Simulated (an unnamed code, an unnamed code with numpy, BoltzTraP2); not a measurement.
# Band extrema and thermoelectric coefficients of Ag3TeF (invented, antiperovskite type), part 3 of 4

Aim: where do the bands of Ag3TeF (invented, antiperovskite type) have their extrema, how heavy are electrons and holes, and what Seebeck coefficient follows?

unnamed code; DFT PBEsol, scalar-relativistic, plane waves, PAW.

So far, gap on the ground-state mesh (eV): step 3 (relaxing the structure, smearing width 0.1 eV) 1.48; step 9 (effective masses) 1.48.

## Step 10: Boltzmann transport at constant relaxation time

The bands are interpolated by star functions and summed on a fine mesh. With rigid bands and one relaxation time τ, the Seebeck coefficient is free of τ and the conductivities scale with it.

This step: DFT PBEsol, scalar-relativistic, plane waves, PAW (unnamed code with numpy post-processing).

This step gave:

| Property | Result |
| --- | --- |
| hole density-of-states mass at 300 K | 13.9 m_e, all valleys |
| electron density-of-states mass at 300 K | 0.308 m_e, all valleys; rough where light |
| gap used | 1.482 eV |

Rigid bands, constant relaxation time; rows that the mesh does not resolve are left out; x, y and z agree. Transport, by row, the first 40 of 48 rows:

```
T (K)  doping (cm^-3, + holes)  mu - E_VBM (eV)  S x (uV/K)  sigma/tau x (1/(Ω m s))  kappa_e/tau x (W/(m K s))  S² sigma/tau x (W/(m K² s))  R_H, B along z (cm³/C)  Lorenz number (1e-8 V²/K²)  conductivity mass (m_e)  minority/majority carriers  mean S with tau ~ 1/DOS (uV/K)
  300                 -1.00e21            1.924       -84.2                  4.69e19                    3.56e14                      3.32e11                -0.00131                        2.53                    0.601                    6.20e-33                             6.2
  300                 -3.00e20            1.821       -68.6                  1.50e19                    1.46e14                      7.05e10                  -0.011                        3.24                    0.564                    1.10e-30                            28.2
  300                 -1.00e20            1.694       -52.2                  6.45e18                    4.79e13                      1.75e10                 -0.0534                        2.48                    0.437                    4.50e-28                            -5.4
  300                 -3.00e19            1.585       -93.1                  2.35e18                    1.53e13                      2.04e10                    -0.2                        2.17                     0.36                    1.00e-25                           -50.4
  300                 -1.00e19            1.524      -159.5                  8.39e17                    5.01e12                      2.13e10                  -0.615                        1.99                    0.336                    3.30e-24                            -114
  300                 -3.00e18            1.479      -250.3                  2.58e17                    1.47e12                      1.62e10                   -2.06                         1.9                    0.327                    6.10e-23                          -200.4
  300                 -1.00e18            1.447      -340.8                  8.69e16                    4.85e11                      1.01e10                    -6.2                        1.86                    0.324                    6.50e-22                          -289.3
  300                 -1.00e17            1.385      -537.3                  8.73e15                    4.83e10                       2.52e9                   -61.9                        1.84                    0.323                    6.90e-20                          -485.1
  300                  1.00e17           0.2449        1038                  6.41e14                     2.68e9                       6.91e8                    28.2                        1.39                      4.4                    7.00e-20                           970.2
  300                  1.00e18           0.1854       839.7                  6.41e15                    2.68e10                       4.52e9                    2.81                        1.39                      4.4                    7.00e-22                           771.8
  300                  3.00e18            0.157         745                  1.92e16                    8.04e10                      1.07e10                   0.938                        1.39                      4.4                    7.80e-23                           677.2
  300                  1.00e19           0.1258       641.3                  6.41e16                    2.68e11                      2.64e10                   0.281                        1.39                      4.4                    7.00e-24                           573.5
  300                  3.00e19           0.0973       546.8                  1.92e17                    8.03e11                      5.74e10                  0.0931                        1.39                      4.4                    7.70e-25                           479.3
  300                  1.00e20           0.0658       443.6                  6.38e17                    2.66e12                      1.26e11                  0.0274                        1.39                     4.41                    6.90e-26                           376.9
  300                  3.00e20           0.0365       350.2                  1.90e18                    7.88e12                      2.33e11                 0.00862                        1.38                     4.45                    7.30e-27                             286
  300                  1.00e21           0.0021       250.1                  6.19e18                    2.52e13                      3.87e11                 0.00209                        1.36                     4.55                    5.80e-28                           194.5
  600                 -1.00e21            1.895      -138.5                  4.50e19                    6.68e14                      8.63e11                -8.29e-4                        2.48                    0.626                    5.30e-16                               7
  600                 -3.00e20            1.777      -147.7                  1.51e19                    3.30e14                      3.29e11                 -0.0101                        3.66                    0.561                    1.70e-14                            15.2
  600                 -1.00e20            1.662      -138.9                  6.03e18                    1.26e14                      1.16e11                 -0.0497                        3.49                    0.467                    4.70e-13                           -28.7
  600                 -3.00e19            1.553      -184.4                  2.10e18                    3.55e13                      7.15e10                  -0.192                        2.81                    0.402                    1.30e-11                          -101.7
  600                 -1.00e19            1.477      -260.1                  7.42e17                    1.13e13                      5.02e10                  -0.594                        2.54                     0.38                    1.70e-10                          -183.9
  600                 -3.00e18            1.407      -356.8                  2.27e17                    3.32e12                      2.90e10                      -2                        2.43                    0.372                     2.20e-9                          -282.2
  600                 -1.00e18            1.348      -449.5                  7.63e16                    1.10e12                      1.54e10                   -6.02                         2.4                    0.369                     2.10e-8                          -375.2
  600                 -1.00e17            1.228        -647                  7.65e15                    1.10e11                       3.20e9                   -60.3                        2.39                    0.368                     2.10e-6                          -572.9
  600                  1.00e17           0.5524        1091                  4.66e14                     2.23e9                       5.54e8                   -5.61                       0.799                     6.05                     2.10e-6                            1041
  600                  1.00e18           0.4334       892.3                  4.66e15                    2.15e10                       3.71e9                  -0.558                        0.77                     6.05                     2.10e-8                           871.3
  600                  3.00e18           0.3766       797.6                  1.40e16                    6.46e10                       8.89e9                  -0.186                        0.77                     6.05                     2.40e-9                           776.8
  600                  1.00e19           0.3143       693.9                  4.66e16                    2.15e11                      2.24e10                 -0.0562                        0.77                     6.05                    2.10e-10                           673.1
  600                  3.00e19           0.2574       599.2                  1.40e17                    6.46e11                      5.01e10                  -0.019                        0.77                     6.05                    2.40e-11                           578.5
  600                  1.00e20           0.1949       495.4                  4.65e17                    2.15e12                      1.14e11                -0.00601                       0.771                     6.06                    2.10e-12                           475.1
  600                  3.00e20           0.1374       400.7                  1.39e18                    6.43e12                      2.23e11                -0.00229                       0.772                     6.09                    2.30e-13                           381.1
  600                  1.00e21           0.0727       296.6                  4.54e18                    2.12e13                      4.00e11                -9.86e-4                       0.778                     6.21                    2.00e-14                           279.8
  900                 -1.00e21            1.858      -174.3                  4.39e19                    9.11e14                      1.33e12                -4.41e-4                        2.31                    0.642                    3.10e-10                           -13.9
  900                 -3.00e20            1.719      -213.8                  1.46e19                    4.37e14                      6.66e11                -0.00819                        3.33                     0.58                     6.20e-9                           -21.1
  900                 -1.00e20            1.601        -243                  5.47e18                    1.89e14                      3.23e11                 -0.0407                        3.84                    0.515                     8.50e-8                           -75.3
  900                 -3.00e19            1.485      -304.6                  1.79e18                    6.18e13                      1.66e11                  -0.164                        3.83                    0.471                     1.30e-6                          -158.5
  900                 -1.00e19            1.391        -384                  6.20e17                    2.10e13                      9.14e10                  -0.517                        3.76                    0.455                     1.30e-5                          -245.9
  900                 -3.00e18            1.294      -481.9                  1.88e17                    6.33e12                      4.38e10                   -1.75                        3.73                    0.448                     1.50e-4                          -346.8
  900                 -1.00e18            1.208      -574.7                  6.32e16                    2.13e12                      2.09e10                   -5.28                        3.75                    0.447                      0.0013                          -440.6
  900                 -1.00e17            1.038      -750.3                  7.13e15                    4.00e11                       4.01e9                   -46.7                        6.23                        -                        0.11                          -628.7
```

Mean of the diagonal. Table of Seebeck coefficient by p-type doping:

```
p-type doping (cm^-3)  300 K (μV/K)  600 K (μV/K)  900 K (μV/K)
               1.0e17          1038          1091          -252
               1.0e18           840           892           862
               3.0e18           745           798           810
               1.0e19           641           694           711
               3.0e19           547           599           617
               1.0e20           444           495           513
               3.0e20           350           401           419
               1.0e21           250           297           314
```

The density of states has structure finer than the step of the table below, so its rows give means over 0.1 eV, whole bins alone (the curve runs from -1.5 to 2.98 eV). Peaks (eV: height): -0.20: 39.7, 2.02: 4.93.

The density of states by energy, zero at the valence-band maximum; means over each step:

```
energy (eV)  density of states (states/eV/cell)
       -1.4                                3.20
       -1.3                                2.93
       -1.2                                2.79
       -1.1                                2.93
       -1.0                                2.08
       -0.9                               0.401
       -0.8                                   0
       -0.7                                   0
       -0.6                                   0
       -0.5                               0.134
       -0.4                                1.64
       -0.3                                7.61
       -0.2                                26.6
       -0.1                                20.2
        0.0                                3.77
        0.1                                   0
        0.2                                   0
        0.3                                   0
        0.4                                   0
        0.5                                   0
        0.6                                   0
        0.7                                   0
        0.8                                   0
        0.9                                   0
        1.0                                   0
        1.1                                   0
        1.2                                   0
        1.3                                   0
        1.4                                   0
        1.5                              0.0192
        1.6                              0.0653
        1.7                               0.121
        1.8                               0.259
        1.9                                1.21
        2.0                                3.44
        2.1                                2.58
        2.2                                2.09
        2.3                                2.37
        2.4                                2.20
        2.5                                1.81
        2.6                                1.86
        2.7                                1.99
        2.8                                1.97
        2.9                                2.35
```

Settings: bands on 10×10×10 points, 416 star functions (5 a point), sums on 70×70×70; no shift of the gap.

The thermal density-of-states mass of electrons, 0.31 mₑ, agrees with 0.30 mₑ from the curvature and the valley count.

Wall times in the study that this comes from, which may hold more runs than are used here (unnamed code, PBEsol, Ag3TeF, 5 atoms, cutoff 420 eV), all on 4 threads of AMD EPYC 9R45 (Zen 5), shared host:

| run | k-mesh | dense mesh | runs | wall time |
| --- | --- | --- | --- | --- |
| SCF | 4×4×4 | – | 1 | 1.5 s |
| cell relaxation | 6×6×6 | – | 4 | 1.5 to 14 s each |
| SCF, dense-mesh levels and bands, from a saved state | 6×6×6 | 10×10×10 | 1 | 2.2 s |
| SCF and states at listed k-points, from a saved state | 6×6×6 | – | 3 | 0.97 to 4.2 s each |

[end of part 3 of 4]

[Launcher and loader lines and one remark on files are left out of these logs.]

[Logs are printed without paths, hosts, clocks, repeated set-up lines and the standing remarks that a program may print on its own settings, such as how far it seeks lower states.]

[Hosts, paths, dates, database ids (printed as entryN), source tags and the programs' standing remarks are cut or masked in the printed files.]
